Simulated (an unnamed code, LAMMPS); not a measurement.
# Molecular dynamics of liquid mixture of tetramethylsilane and H2O at 300 K (130 atoms), part 2 of 2

Wanted: a short trajectory of liquid mixture of tetramethylsilane and H2O at 300 K (130 atoms) with its pair distributions.

unnamed code; Kohn-Sham DFT, PBE+D4, PAW (set soft_2), plane waves.

The cell: 20 C, 5 Si, 90 H and 15 O. The network of contacts between molecules at the start is that of the classical potential that made the cell. The density was typed from a rule of thumb and may lie off the real one at this temperature. The Brillouin zone is sampled at Γ only, in a cell whose shortest periodic width is 12 Å.

So far. Step 3 (Single point at the start): The r.m.s. force component of 0.85 eV/Å and the pressure of 1.1 GPa set the starting point.

### 4. Dynamics started at 300 K

Without a thermostat the total energy must stay constant, which tests forces and time step. The time step is 0.5 fs, short enough for the stretching of bonds to hydrogen.

The input, input.yaml:

```yaml
crystal:
  lattice:
    - [11.63475, 0.0, 0.0]
    - [0.0, 11.63475, 0.0]
    - [0.0, 0.0, 11.63475]
  atoms:
    [... the 130 atom lines of step 3 ...]
kpoints:
  mp_grid: { grid: [1, 1, 1] }
hamiltonian:
  xc: pbe
  dispersion: d4
scf:
  occupations: { method: fermi_dirac, width: 0.025 }
output:
  forces: true
  stress: true
md:
  timestep: 0.5
  n_steps: 540
  ensemble: nve
  temperature: 300
  initial_velocities: maxwell_boltzmann
  seed: 8940
```

On the command line:

```sh
> dft run input.yaml --threads 4 --pin off --max-ram 8192MiB --backend cpu --events-out ev --progress --plain --runs-dir out
```

Numbers of over 12 decimals in the logs are rounded to 6 here.

The program printed:

```text
Warning: md: disabling space-group detection — thermal motion breaks the input geometry's symmetry, so no spatial operation reduces the k-mesh or symmetrises the density; time reversal is kept, so that k and −k are solved as one point where they differ and the mesh holds both, and exact exchange and, on two spinor components, a DFT+U term hold to it where the run has them: [...]
Warning: output.stress: scf.convergence.dr2_threshold = 1e-7 eV (the SCF's general default) is looser than the 1.08e-8 eV advised for a printed stress (1e-10 eV for each atom of the cell: 130, of which 108 are counted). What an SCF threshold leaves in a stress goes as its square root, and in the free energy as the threshold itself, and one threshold admits the most on a small cell: [...]
Engine: dft, aarch64-unknown-linux-gnu
Pseudopotentials: kind: paw
Pseudopotential: C, paw, valence charge 4, recommended cutoff 420 eV (normal), C.paw
Pseudopotential: Si, paw, valence charge 4, recommended cutoff 420 eV (normal), Si.paw
Pseudopotential: H, paw, valence charge 1, recommended cutoff 420 eV (normal), H.paw
Pseudopotential: O, paw, valence charge 6, recommended cutoff 420 eV (normal), O.paw
[... 5 lines on functional and potentials left out ...]
Crystal: 130 atoms, lattice volume = 1574.966 Å³
Basis set: ecut = 420 eV, 30839 PW (Γ), exchange–correlation on 160×160×160 points (8 copies of the dense FFT grid, shifted against one another)
Bands: 270, of which v1, the nominal top of the filled ones, is band 140 counted from 1 (139 counted from 0)
Symmetry: 1 space group operations
k-points: 1
[... 9 lines on functional and potentials left out ...]
Initial density: superposition of atomic densities (neutral atoms: chi_scale 0, normalization atom), corrected by the library's trained network
Initial wavefunctions: pseudopotential atomic-orbital guess
Functional: x = pbe(κ = 0.804, μ = 0.219515), c = pbe(β = 0.066725)
SCF iter   1: F=—  HF=-18161.764803 eV  |F-HF|=—  |Δ(HF+E_count)|=         —  Δρ=2.87e-3  dr2=2.66e-1  ethr=1.77e-3  ⟨swp⟩=6.0  Hψ=1303  notcnv=0  defer=53
preconditioner: auto → Resta (q_TF=auto, 2.046 Å⁻¹)  ε∞=2.1  [insulator: Δε(μ)=4.589 eV  Ē_g=14.865 eV  σ=0.025 eV  W_gap=1.00  n_scr=250 (ndim 8)  ℏωp=15.5 eV  f_vac=0.300  D(μ)=0.00/eV (n_scr^D=0)  ε∞_Penn≈2.1]
SCF iter   2: F=—  HF=-18161.716303 eV  |F-HF|=—  |Δ(HF+E_count)|=   4.85e-2  Δρ=1.40e-3  dr2=6.72e-2  ethr=9.49e-5  ⟨swp⟩=3.0  Hψ=426  notcnv=0  defer=123
SCF iter   3: F=—  HF=-18161.707663 eV  |F-HF|=—  |Δ(HF+E_count)|=   8.64e-3  Δρ=7.18e-4  dr2=1.34e-2  ethr=2.40e-5  ⟨swp⟩=2.0  Hψ=289  notcnv=0  defer=123
SCF iter   4: F=—  HF=-18161.705272 eV  |F-HF|=—  |Δ(HF+E_count)|=   2.39e-3  Δρ=3.51e-4  dr2=2.05e-3  ethr=4.79e-6  ⟨swp⟩=2.0  Hψ=293  notcnv=0  defer=123
[...]
md step    34: t =    17.00 fs  T =   372.2 K  F+E_penalty+E_count = -18162.90934104 eV  E_kin = 6.205820 eV  conserved = -18156.70352115 eV  P_inst = -0.6379 GPa  (4 SCF iters, 3 dispersion substeps)
[...]
md step   439: t =   219.50 fs  T =   372.5 K  F+E_penalty+E_count = -18162.91539799 eV  E_kin = 6.211561 eV  conserved = -18156.70383688 eV  P_inst = 0.4760 GPa  (4 SCF iters, 3 dispersion substeps)
md step   444: t =   222.00 fs  T =   384.5 K  F+E_penalty+E_count = -18163.11885186 eV  E_kin = 6.411589 eV  conserved = -18156.70726241 eV  P_inst = 0.5117 GPa  (4 SCF iters, 3 dispersion substeps)
md step   449: t =   224.50 fs  T =   361.1 K  F+E_penalty+E_count = -18162.72711947 eV  E_kin = 6.021798 eV  conserved = -18156.70532112 eV  P_inst = 0.5327 GPa  (4 SCF iters, 3 dispersion substeps)
md step   453: t =   226.50 fs  T =   336.8 K  F+E_penalty+E_count = -18162.31802831 eV  E_kin = 5.615159 eV  conserved = -18156.70286953 eV  P_inst = 1.0224 GPa  (4 SCF iters, 3 dispersion substeps)
[...]
Step cancelled. What follows is not a result of the run: it is the report of the last solve that finished, which converged after 4 SCF iterations.
Free energy (F): -18162.318028 eV
Harris-Foulkes:  -18162.318028 eV  (|F-HF|=1.56e-8)
Internal energy: -18162.318028 eV  (E = F + TS)
E sigma→0 (E₀):  -18162.318028 eV
Fermi energy:    -0.561753 eV
--- Per-component energies (eV) ---
  E_band       = -2395.087015
  E_kinetic    = 5912.095498
  E_local      = -19828.689908  (includes V_loc(G=0)·N_el)
  E_nonlocal   = 1548.261371
  E_hartree    = 7304.146332
  E_xc         = -3151.666423
  E_vxc        = -3875.186911  (∫ρ·V_xc dr)
  E_paw        = -6983.916493  (= ΣΔE_a)
  E_vpaw       = -759.783357  (= ΣTr[D̂ρ^β])
  E_aug_tail   = -0.079584  (compensation charges beyond the density's cutoff)
  E_ewald      = -2958.056564
  E_disp       = -4.412257  (pairwise vdW)
  E_smearing   = -0.000000  (= −TS)
  E_closure    = 0.000000  (closes the sum)
  Σ components = -18162.318028   (vs F -18162.318028, Δ=0.00e0)
--- Forces (eV/Å), atoms counted from 1 ---
  atom   1  C     -0.29218233     2.31024602    -4.18040388
  atom   2  Si    -0.49216225     0.15801810     1.84357724
  atom   3  C     -0.20377397    -0.78426181     1.01258451
  atom   4  C     -0.95292568    -0.63019667    -1.43675482
  atom   5  C     -0.34229109    -0.53555371    -2.88559876
  atom   6  H     -0.79933508     0.49157560     1.25530873
  atom   7  H      0.21318353    -0.05348003     0.63451051
  atom   8  H      0.70868751    -2.41520255     0.65238511
[...]
atom  13  H      0.89561288    -0.03812777    -0.03088209
  atom  14  H      0.24671542    -0.35900257     0.68957043
[...]
atom 129  H      0.51952460    -0.01617815    -0.28203831
  atom 130  H     -0.26366066     0.22580985     0.51354020
  max |Σ_I F_I| component: 1.07e-4 eV/Å
--- Stress (GPa, compression-positive) ---
        0.597963       0.260851       0.288046
        0.260850       0.808705       0.451707
        0.288046       0.451707       0.509286
  P = ⅓ Tr σ = 0.6387 GPa (6.387 kbar)
End of that report.
Error: SIGTERM received: cancelled by the caller after 1 completed SCF iterations
```

The job ended after 44 min (4 threads of Arm Neoverse V2, shared host; peak memory 1.7 GiB).

The run stopped at its limit before the end that the input asks for; the steps made so far are sound.

The trajectory, sampled:

| time (fs) | T (K) | potential (meV/atom) | conserved (meV/atom) |
| --- | --- | --- | --- |
| 0.0 | 300 | 0.0 | 0.00 |
| 15.0 | 405 | -13.5 | -0.07 |
| 30.0 | 297 | 0.4 | 0.00 |
| 45.5 | 370 | -9.1 | -0.04 |
| 60.5 | 314 | -1.7 | 0.00 |
| 75.5 | 363 | -8.1 | -0.02 |
| 90.5 | 333 | -4.2 | -0.06 |
| 105.5 | 368 | -8.8 | 0.02 |
| 121.0 | 326 | -3.3 | 0.02 |
| 136.0 | 397 | -12.5 | -0.06 |
| 151.0 | 324 | -3.0 | 0.01 |
| 166.0 | 375 | -9.7 | -0.01 |
| 181.0 | 356 | -7.2 | -0.05 |
| 196.5 | 368 | -8.7 | -0.02 |
| 211.5 | 342 | -5.4 | -0.02 |
| 226.5 | 337 | -4.7 | 0.00 |

Mean square displacement from the first frame to the last: C 0.74 Å², Si 0.18 Å², H 1.4 Å², O 1.1 Å².

Table of mean square displacement by time lag:

```
time lag (fs)   C (Å²)  H (Å²)   O (Å²)  Si (Å²)
          0.5   2.4e-5  2.1e-4   1.5e-5   7.0e-6
          5.0  0.00223  0.0162  0.00140   6.6e-4
          9.5  0.00730  0.0407  0.00484  0.00216
         14.5   0.0152  0.0744   0.0110  0.00438
         19.0   0.0232   0.101   0.0184  0.00646
         24.0   0.0321   0.133   0.0288  0.00863
         28.5   0.0401   0.168   0.0399   0.0104
         33.0   0.0478   0.200   0.0526   0.0122
         38.0   0.0561   0.233   0.0682   0.0143
         42.5   0.0638   0.257   0.0836   0.0166
         47.5   0.0733   0.289    0.102   0.0198
         52.0   0.0836   0.324    0.120   0.0232
         57.0   0.0972   0.364    0.141   0.0273
         61.5    0.111   0.402    0.161   0.0310
         66.0    0.126   0.436    0.182   0.0346
         71.0    0.143   0.474    0.206   0.0383
         75.5    0.157   0.506    0.228   0.0414
         80.5    0.173   0.543    0.253   0.0447
         85.0    0.187   0.575    0.276   0.0476
         89.5    0.199   0.604    0.299   0.0504
         94.5    0.212   0.636    0.326   0.0535
         99.0    0.223   0.664    0.350   0.0566
        104.0    0.236   0.697    0.379   0.0605
        108.5    0.248   0.725    0.405   0.0643
        113.5    0.263   0.752    0.434   0.0687
```

The drift taken off is the plain mean over atoms, not the centre of mass, so with hydrogen in the cell the heavy atoms' values at short lags are too large.

Over the second half of 226 fs the temperature averages 355 K with swings of 20 K r.m.s. The conserved energy stays within 0.09 meV/atom. From first frame to last H has the largest mean square displacement, 1.4 Å² at the end; the farthest move is 2.61 Å. The mean temperature of 355 K lies well off the 300 K of the input: without a thermostat, the energy that the start releases heats the cell. The run spans 0.23 ps, too short for its means to be equilibrium values.

### 5. Local order late in the run

The g(r) is a mean over the second half; what follows it is taken at the last frame.

Bonds before and after, by the cutoffs listed below:

```
pair  bonds before  bonds after  mean before (Å)  mean after (Å)  spread before (Å)  spread after (Å)
 H-C            60           60            1.097           1.104              0.033             0.034
 H-O            30           30            1.000           0.988              0.000             0.026
C-Si            20           20            1.823           1.852              0.044             0.038
```

Density 0.75 g/cm³, 12.12 Å³ an atom.

Mean of 14 frames. Pair distribution functions g(r), in bins of 0.2 Å:

```csv
r (Å),total,H-H,H-C,H-O,H-Si,C-C,C-O
0.90,1.82,0.00,0.00,11.40,0.00,0.00,0.00
1.10,4.13,0.00,17.05,3.12,0.00,0.00,0.00
1.30,0.02,0.00,0.10,0.00,0.00,0.00,0.00
1.50,0.39,0.78,0.00,0.09,0.00,0.00,0.00
1.70,1.17,2.15,0.00,0.72,0.00,0.00,0.00
1.90,1.05,1.12,0.00,0.90,0.00,0.00,0.00
2.10,0.31,0.38,0.00,0.70,0.00,0.00,0.00
2.30,0.43,0.62,0.00,0.21,1.84,0.00,0.00
2.50,0.96,0.79,0.07,0.22,9.74,0.00,0.00
2.70,0.68,0.79,0.29,0.47,1.70,0.03,0.00
2.90,0.79,0.78,0.71,0.83,0.02,2.71,0.00
3.10,1.12,0.90,1.51,1.20,0.05,5.67,0.03
3.30,1.15,0.96,1.90,1.34,0.06,1.51,0.31
3.50,1.09,1.02,1.51,1.38,0.16,0.31,0.74
3.70,0.99,1.12,0.98,0.98,0.37,1.07,0.82
3.90,1.04,1.13,1.27,0.85,0.45,1.16,0.78
4.10,1.16,1.24,1.45,0.98,0.69,0.88,0.67
4.30,1.11,1.26,0.90,1.17,0.81,0.98,0.95
4.50,1.03,1.10,0.86,1.16,0.85,0.92,0.94
4.70,0.96,0.99,0.87,0.91,1.28,0.65,0.85
4.90,0.99,0.99,0.86,1.02,1.23,0.87,1.20
5.10,0.95,0.91,0.89,0.97,1.21,0.84,0.97
5.30,0.94,0.90,0.97,0.95,1.08,0.76,0.93
5.50,0.94,0.89,0.95,0.95,1.34,0.78,0.84
5.70,0.94,0.91,0.94,0.94,1.10,0.75,1.06
```

Bonds by pair of elements; cutoffs follow the first minimum of g(r), held within bounds set by covalent radii, and pairs that aren't listed don't count as bonded:

| pair A-B | cutoff (Å) | bonds | mean length (Å) | spread (Å) | shortest (Å) | B about A | A about B |
| --- | --- | --- | --- | --- | --- | --- | --- |
| H-C | 1.34 | 60 | 1.10 | 0.034 | 1.03 | 0.667 | 3 |
| H-O | 1.21 | 30 | 0.988 | 0.026 | 0.937 | 0.333 | 2 |
| C-Si | 2.28 | 20 | 1.85 | 0.038 | 1.79 | 1 | 4 |

How many atoms have how many bonded neighbours:

```csv
element,mean,1,2,4
C,4,0,0,20
H,1,90,0,0
O,2,0,15,0
Si,4,0,0,5
```

Bond angles, per cent of each kind in bins of 5°:

```
angle (°)  H-C-H  H-C-Si  C-Si-C  H-O-H
   95–100   10.0     1.7     0.0   20.0
  100–105   25.0    13.3    20.0   26.7
  105–110   36.7    28.3    36.7   13.3
  110–115   20.0    33.3    30.0   20.0
  115–120    6.7    18.3    13.3   13.3
  120–125    1.7     5.0     0.0    6.7
```

Bond angles (no mean is given where the spread exceeds 20°):

| angle | count | mean (°) | spread (°) |
| --- | --- | --- | --- |
| H-C-H | 60 | 108 | 5.5 |
| H-C-Si | 60 | 111 | 5.4 |
| C-Si-C | 30 | 110 | 4.7 |
| H-O-H | 15 | 107 | 7.6 |

Hydrogen bonds between water molecules (O–O under 3.5 Å, H–O···O angle under 30°):

```csv
hydrogen bonds to other water,molecules
0,0
1,0
2,9
3,4
4,2
```

Counting bonds as in the table, all C atoms have 4, all H atoms have 1, all O atoms have 2 and all Si atoms have 4 bonded neighbours. The H-C-H angle averages 108° with a spread of 6°. The 15 water molecules hold 2.53 hydrogen bonds each to other water on average, with a mean O–O distance of 2.82 Å.

### 6. Outcome

* mean temperature, second half: 355 K
* temperature swing, second half: 20.37 K
* mean pressure, second half: 0.0241 GPa
* slope of the conserved energy against time, by least squares: 0.0228 meV/atom/ps
* wall time of the 2 DFT runs: 44 min

What this shows: Over the second half of 226 fs the temperature averages 355 K with swings of 20 K r.m.s. The conserved energy stays within 0.09 meV/atom. The mean temperature of 355 K lies well off the 300 K of the input: without a thermostat, the energy that the start releases heats the cell. The run spans 0.23 ps, too short for its means to be equilibrium values. Counting bonds as in the table, all C atoms have 4, all H atoms have 1, all O atoms have 2 and all Si atoms have 4 bonded neighbours. The 15 water molecules hold 2.53 hydrogen bonds each to other water on average, with a mean O–O distance of 2.82 Å.

**Limits.** The force components of 0.85 eV/Å r.m.s. hold both thermal displacement and the mismatch between the potential that made the cell and DFT, above all in bond lengths inside molecules. The network of contacts between molecules at the start is that of the classical potential that made the cell; DFT moved the atoms only locally, and no bond changed. The pressure of a single frame lacks the kinetic term.

[Logs are printed without paths, hosts, clocks, repeated set-up lines and the standing remarks that a program may print on its own settings, such as how far it seeks lower states.]

[Hosts, paths, dates, database ids (printed as entryN), source tags and the programs' standing remarks are cut or masked in the printed files.]
